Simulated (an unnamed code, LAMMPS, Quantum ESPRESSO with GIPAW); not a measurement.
# From 31P NMR to local structure in P6Li8O19

The model is a phosphate glass of 33 atoms, P6Li8O19, relaxed by DFT. Its 31P parameters were calculated by GIPAW (PBE, shifts against 85 % H3PO4).

Simulated spectrum: 31P MAS at 20 kHz, 7.05 T (121.6 MHz), lines broadened by 4 ppm; rigid lattice, with dipolar and J couplings left out.

δ (ppm), intensity and a bar:
```
      192       0.00 
      180       0.00 
      168       0.00 
      156       0.01 
      144       0.01 
      132       0.01 
      120       0.00 
      108       0.00 
       96       0.00 
       85       0.00 
       73       0.00 
       61       0.00 
       49       0.00 
       37       0.00 
       25       0.00 
       13       0.00 
        1       0.08 ##
       -3       0.58 #################
       -9       0.60 ##################
      -11       0.31 #########
      -16       0.56 #################
      -23       0.56 #################
      -30       1.00 ##############################
      -35       0.05 #
      -47       0.00 
      -59       0.00 
      -71       0.00 
      -83       0.00 
      -94       0.00 
     -106       0.00 
     -118       0.00 
     -130       0.00 
     -142       0.00 
     -154       0.00 
     -166       0.01 
     -178       0.01 
     -190       0.01 
     -202       0.00 
     -214       0.00 
     -225       0.00
```

Well-separated maxima, weaker and overlapping ones left out (ppm: height): -3: 0.58, -9: 0.60, -16: 0.56, -23: 0.56, -30: 1.00. Spinning sidebands lie 164 ppm apart.

| line | δ_iso (ppm) | span on the shift scale (ppm) |
| --- | --- | --- |
| 1 | -2.8 | 128.4 |
| 2 | -8.9 | 131.6 |
| 3 | -16.3 | 177.8 |
| 4 | -22.5 | 198.7 |
| 5 | -28.8 | 227.5 |
| 6 | -30.1 | 185.7 |

Q: Sort the P atoms by their surroundings.

In the model: Q1: lines 1, 2; Q2: lines 3, 4, 5, 6. The classes stand apart in shift.

```csv
atom,surroundings,further,mean bond (Å),bridge angle (°),δ_iso (ppm)
P2,Q1,next 1 P,1.570,132,-2.8
P1,Q1,next 1 P,1.563,161,-8.9
P3,Q2,next 2 P,1.561,138,-16.3
P6,Q2,next 2 P,1.562,135,-22.5
P4,Q2,next 2 P,1.557,141,-28.8
P5,Q2,next 2 P,1.559,147,-30.1
```

The mean 31P shift falls with the number of bridging anions, by 19 ppm per bridge from Q1 to Q2, the order on which Qn assignments rest, though with so few atoms angles weigh in as well. The shares of structural units belong to this one small cell, cooled at 20 K/ps, and are not those of a real glass. The k mesh (2×2×2, shifted) is coarse and was not converged for this cell. The reference line of 31P has a scatter of 0.93 ppm.

Measured cost of this study's runs, whether or not they are used above (PBE, Li8P6O19, 33 atoms, k-mesh 2×2×2, cutoff 50 Ry), all on 4 MPI ranks of Arm Neoverse V1, shared host:

| program | run | wall time |
| --- | --- | --- |
| Quantum ESPRESSO's pw.x | SCF | 4.9 min |
| Quantum ESPRESSO's gipaw.x | NMR shieldings | 49 min |

Each time is that of one step. Some steps read the files of earlier runs, which need not all be listed here.

[Logs are printed without paths, hosts, clocks, repeated set-up lines and the standing remarks that a program may print on its own settings, such as how far it seeks lower states.]

[Hosts, paths, dates, database ids (printed as entryN), source tags and the programs' standing remarks are cut or masked in the printed files.]

[Where a shifted k mesh is named, it is that of the shielding runs; field gradients and relaxations by the unnamed code can have run on the unshifted mesh.]

[This study's Quantum ESPRESSO runs used a patched development version (8.0dev).]
